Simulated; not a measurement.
# Antifluorite-type Li2O, size series (324 atoms) under strain, part 3 of 3

How stiff is antifluorite-type Li2O, size series (324 atoms), and how do its levels respond to strain?

Kohn-Sham DFT, PBE, PAW (set soft_2), plane waves.

The cell: 108 O and 216 Li. The Brillouin zone is sampled at Γ only.

So far. Step 10 (Stretched by 1 % along x): The relaxation converged after 2 steps, 0 eV below its start, with a largest force component of 0.019 eV/Å. Step 10 (Stretched by 1 % along x): Stretched by 1 % along x: the energy stands 0.172 eV above that of the reference, at a pressure of -0.758 GPa.

### 11. Compressed by 1 % along x

The relaxed cell is strained along x alone, which gives the stiffness along x and its coupling to y and z.

Contents of input.yaml:

```yaml
crystal:
  lattice:
    - [13.73837, 8.0e-05, 7.0e-05]
    - [8.0e-05, 13.87724, 0.00038]
    - [7.0e-05, 0.00038, 13.87735]
  atoms:
    [... the 324 atom lines of step 5 ...]
kpoints:
  mp_grid: { grid: [1, 1, 1] }
hamiltonian:
  xc: pbe
scf:
  occupations: { method: fixed }
output:
  forces: true
  eigenvalues: true
  stress: true
relax:
  f_tol: 0.05
  max_steps: 70
```

Command:

```bash
$ dft run input.yaml --threads 4 --pin off --max-ram 8192MiB --backend cpu --events-out ev --progress --plain --runs-dir out
```

Numbers of over 12 decimals in the logs are rounded to 6 here.

What it wrote:

```text
[...]
Crystal: 324 atoms, lattice volume = 2645.726 Å³
Basis set: ecut = 420 eV, 51697 PW (Γ), exchange–correlation on 192×192×192 points (8 copies of the dense FFT grid, shifted against one another)
Bands: 972, of which v1, the nominal top of the filled ones, is band 648 counted from 1 (647 counted from 0)
Symmetry: 1 space group operations
[...]
k-points: 1
[...]
SCF iter   1: F=—  HF=-105824.994294 eV  |F-HF|=—  |Δ(HF+E_count)|=         —  Δρ=6.39e-4  dr2=5.25e-3  ethr=1.77e-3  ⟨swp⟩=4.0  Hψ=3412  notcnv=0  defer=294
[...]
SCF iter   6: F=-105824.974328 eV  HF=-105824.974328 eV  |F-HF|=2.18e-8  |Δ(HF+E_count)|=   3.44e-8  Δρ=1.53e-6  dr2=4.54e-8  ethr=1.52e-11  ⟨swp⟩=18.0  Hψ=7836  notcnv=0
SCF 1 converged in 6 iterations: F = -105824.974328 eV  dr2 = 4.54e-8
[...]
relax step   1: F+E_penalty+E_count = -105824.97432795 eV  Δ(F+E_penalty+E_count) = +0.000e0 eV  max|allowed force component| = 1.975e-2 eV/Å  Δτ_max = 0.0000 Å  (6 SCF iters, dr2 threshold 6.25e-5 eV, accepted)
[...]
SCF iter   3: F=-105824.974328 eV  HF=-105824.974328 eV  |F-HF|=1.76e-9  |Δ(HF+E_count)|=   2.40e-8  Δρ=9.70e-7  dr2=2.40e-8  ethr=7.72e-12  ⟨swp⟩=3.0  Hψ=2884  notcnv=0
SCF 2 converged in 3 iterations: F = -105824.974328 eV  dr2 = 2.40e-8
relax step   2: F+E_penalty+E_count = -105824.97432797 eV  Δ(F+E_penalty+E_count) = -1.385e-8 eV  max|allowed force component| = 1.975e-2 eV/Å  Δτ_max = 0.0000 Å  (3 SCF iters, accepted)
SCF converged after 3 iterations
Free energy (F): -105824.974328 eV
[...]
Internal energy: -105824.974328 eV  (E = F + TS)
E sigma→0 (E₀):  -105824.974328 eV
Fermi energy:    2.993590 eV
[...]
--- Forces (eV/Å), atoms counted from 1 ---
  atom   1  O     -0.00553150     0.00346076     0.01570639
  atom   2  Li     0.00159896    -0.00849899    -0.01164248
  atom   3  Li    -0.00938517     0.00781042     0.00661345
  atom   4  O     -0.01263928     0.00965097    -0.00465658
  atom   5  Li    -0.00651708    -0.00130066     0.00778302
  atom   6  Li    -0.01082635     0.00558636    -0.00900437
  atom   7  O     -0.00053832    -0.00706445     0.00048240
  atom   8  Li     0.00711485     0.00644533     0.00367801
  atom   9  Li     0.00134782    -0.00895678     0.00360232
  atom  10  O      0.00000184    -0.00447348     0.00932219
  atom  11  Li     0.00173610     0.00821917     0.00398176
  atom  12  Li     0.00953109    -0.00334332    -0.00031587
  atom  13  O      0.00331797    -0.00035011    -0.00670467
  atom  14  Li    -0.00310119     0.00647014     0.00807255
[...]
atom 323  Li     0.00847692    -0.00228886    -0.00459887
  atom 324  Li     0.00192029    -0.00035148    -0.00064024
  max |Σ_I F_I| component: 3.64e-5 eV/Å
--- Stress (GPa, compression-positive) ---
        2.078729      -0.000550      -0.000490
       -0.000550       0.212281      -0.003106
       -0.000490      -0.003106       0.210753
  P = ⅓ Tr σ = 0.8339 GPa (8.339 kbar)
--- Band table (eV) ---
[...]
--- Relaxed structure (2 steps of the walk, 2 accepted, 0 SCFs on fresh bases) ---
  F+E_penalty+E_count = -105824.97432797 eV   max|allowed force component| = 1.975e-2 eV/Å
  atoms:
    - { symbol: O, position: [5.0e-5, 0.999760, 0.999900] }
    - { symbol: Li, position: [0.08347, 0.083320, 0.083470] }
    - { symbol: Li, position: [0.25031, 0.249550, 0.249710] }
    - { symbol: O, position: [0.00012, 0.166350, 0.166540] }
[...]
- { symbol: Li, position: [0.74999, 0.749830, 0.916580] }
```

The job ended after 5.2 min (4 threads of Arm Neoverse V2, shared host; peak memory 4.9 GiB; 20 min of CPU time).

The relaxation converged after 2 steps, 0 eV below its start, with a largest force component of 0.020 eV/Å.

Compressed by 1 % along x: the energy stands 0.170 eV above that of the reference, at a pressure of 0.834 GPa.

### 12. Sheared by 2 % in xy

A shear of the relaxed cell gives the modulus that volume changes can't reach.

input.yaml, the sections that differ from step 11:

```yaml
crystal:
  lattice:
    - [13.87714, 0.13885, 7.0e-05]
    - [0.13885, 13.87724, 0.00038]
    - [7.0e-05, 0.00038, 13.87735]
  atoms:
    [... the 324 atom lines of step 5 ...]
# kpoints, hamiltonian, scf, output, relax: as in step 11
```

What it wrote:

```text
[...]
Crystal: 324 atoms, lattice volume = 2672.183 Å³
Basis set: ecut = 420 eV, 52155 PW (Γ), exchange–correlation on 192×192×192 points (8 copies of the dense FFT grid, shifted against one another)
Bands: 972, of which v1, the nominal top of the filled ones, is band 648 counted from 1 (647 counted from 0)
Symmetry: 1 space group operations
[...]
k-points: 1
[...]
SCF iter   1: F=—  HF=-105824.973545 eV  |F-HF|=—  |Δ(HF+E_count)|=         —  Δρ=6.42e-4  dr2=5.24e-3  ethr=1.77e-3  ⟨swp⟩=4.0  Hψ=3406  notcnv=0  defer=294
[...]
SCF iter   6: F=-105824.954397 eV  HF=-105824.954397 eV  |F-HF|=1.57e-8  |Δ(HF+E_count)|=   1.82e-8  Δρ=1.65e-6  dr2=5.66e-8  ethr=2.11e-11  ⟨swp⟩=20.0  Hψ=8526  notcnv=0
SCF 1 converged in 6 iterations: F = -105824.954397 eV  dr2 = 5.66e-8
[...]
relax step   1: F+E_penalty+E_count = -105824.95439706 eV  Δ(F+E_penalty+E_count) = +0.000e0 eV  max|allowed force component| = 1.892e-2 eV/Å  Δτ_max = 0.0000 Å  (6 SCF iters, dr2 threshold 6.25e-5 eV, accepted)
[...]
SCF iter   3: F=-105824.954397 eV  HF=-105824.954397 eV  |F-HF|=1.75e-9  |Δ(HF+E_count)|=   2.48e-8  Δρ=1.01e-6  dr2=2.75e-8  ethr=7.72e-12  ⟨swp⟩=3.0  Hψ=2885  notcnv=0
SCF 2 converged in 3 iterations: F = -105824.954397 eV  dr2 = 2.75e-8
relax step   2: F+E_penalty+E_count = -105824.95439707 eV  Δ(F+E_penalty+E_count) = -1.829e-8 eV  max|allowed force component| = 1.892e-2 eV/Å  Δτ_max = 0.0000 Å  (3 SCF iters, accepted)
SCF converged after 3 iterations
Free energy (F): -105824.954397 eV
[...]
Internal energy: -105824.954397 eV  (E = F + TS)
E sigma→0 (E₀):  -105824.954397 eV
Fermi energy:    2.928871 eV
[...]
--- Forces (eV/Å), atoms counted from 1 ---
  atom   1  O     -0.00582745     0.00307137     0.01397154
  atom   2  Li     0.00200648    -0.00838513    -0.01166704
  atom   3  Li    -0.00927288     0.00830265     0.00657193
  atom   4  O     -0.01356320     0.00987373    -0.00461274
  atom   5  Li    -0.00610096    -0.00084090     0.00739747
  atom   6  Li    -0.01037737     0.00602572    -0.00856229
  atom   7  O      0.00034599    -0.00656132     0.00080450
  atom   8  Li     0.00573497     0.00555608     0.00345887
  atom   9  Li     0.00152667    -0.00909660     0.00388672
  atom  10  O      0.00062077    -0.00420919     0.01020922
  atom  11  Li     0.00121823     0.00786351     0.00364982
  atom  12  Li     0.00931484    -0.00352439    -0.00021593
  atom  13  O      0.00364283    -0.00018452    -0.00802803
  atom  14  Li    -0.00294527     0.00663275     0.00779669
[...]
atom 323  Li     0.00847883    -0.00255340    -0.00459700
  atom 324  Li     0.00159236    -0.00062049    -0.00035672
  max |Σ_I F_I| component: 3.61e-5 eV/Å
--- Stress (GPa, compression-positive) ---
        0.063081      -1.106002      -0.000250
       -1.106002       0.061759      -0.002974
       -0.000250      -0.002974       0.038437
  P = ⅓ Tr σ = 0.0544 GPa (0.544 kbar)
--- Band table (eV) ---
[...]
--- Relaxed structure (2 steps of the walk, 2 accepted, 0 SCFs on fresh bases) ---
  F+E_penalty+E_count = -105824.95439707 eV   max|allowed force component| = 1.892e-2 eV/Å
  atoms:
    - { symbol: O, position: [4.999999999999583e-5, 0.999760, 0.999900] }
    - { symbol: Li, position: [0.083470, 0.083320, 0.083470] }
    - { symbol: Li, position: [0.250310, 0.249550, 0.249710] }
    - { symbol: O, position: [0.00012, 0.16635, 0.166540] }
[...]
- { symbol: Li, position: [0.749990, 0.749830, 0.916580] }
```

Wall time 5.1 min (4 threads); peak memory 4.9 GiB; 20 min of CPU time.

The relaxation converged after 2 steps, 0 eV below its start, with a largest force component of 0.019 eV/Å.

Sheared by 2 % in xy: the energy stands 0.190 eV above that of the reference, at a pressure of 0.0544 GPa.

### 13. Pressure against volume

Atoms are relaxed at each volume, in the scaled cell.

```csv
volume change (%),volume (Å³/atom),energy change (meV/atom),pressure (GPa),largest move on relaxing (Å),bonds,gap (eV)
-10,7.423,24.30,10.28,0.00,864,5.18
-6,7.753,8.18,5.56,0.00,864,5.10
-3,8.001,1.93,2.59,0.00,864,5.04
+0,8.248,0.00,0.02,-,864,4.98
+3,8.496,1.71,-2.20,0.00,864,4.92
+6,8.743,6.55,-4.12,0.00,864,4.82
```

### 14. Uniaxial strain and shear

Stress (GPa, compression positive) less that of the relaxed cell, atoms relaxed:

```csv
strain,xx,yy,zz,xy,energy change (meV/atom)
stretched by 1 % along x,-2.002,-0.165,-0.165,0.000,0.53
compressed by 1 % along x,2.059,0.193,0.193,0.000,0.52
sheared by 2 % in xy,0.043,0.043,0.021,-1.105,0.59
```

### 15. What came out

The bulk modulus, from the slope of pressure against ln V over the three points nearest the relaxed volume, is 79.9 GPa; a quadratic over all points gives a pressure derivative of about 4.1. The gap goes from 5.18 eV at the smallest volume to 4.82 eV at the largest, -2.1 eV per unit of ln V by a straight line, on the run's k-points. In the Cartesian axes of the cell, finite differences give C11 = 203, C12 = 17.9, C13 = 17.9 and C66 = 55.3 GPa (the shear of 2 % is the engineering strain, εxy = 0.01). The mean of C11, C12 and C13, which equals the bulk modulus in a cubic or isotropic solid, is 79.6 GPa: it agrees with the bulk modulus within 10 %.

Caveats: Strains are finite and relaxations stop at the force tolerance of the input, which can leave moduli too stiff; they are those of a static cell at zero temperature. Volumes are changed with the cell's shape held, so in an anisotropic solid the modulus lies over the one under free hydrostatic load. The program notes that the SCF threshold of the relaxations is loose for the stress.

The DFT runs together took 50 min of wall time.

[Logs are printed without paths, hosts, clocks, repeated set-up lines and the standing remarks that a program may print on its own settings, such as how far it seeks lower states.]

[Hosts, paths, dates, database ids (printed as entryN), source tags and the programs' standing remarks are cut or masked in the printed files.]
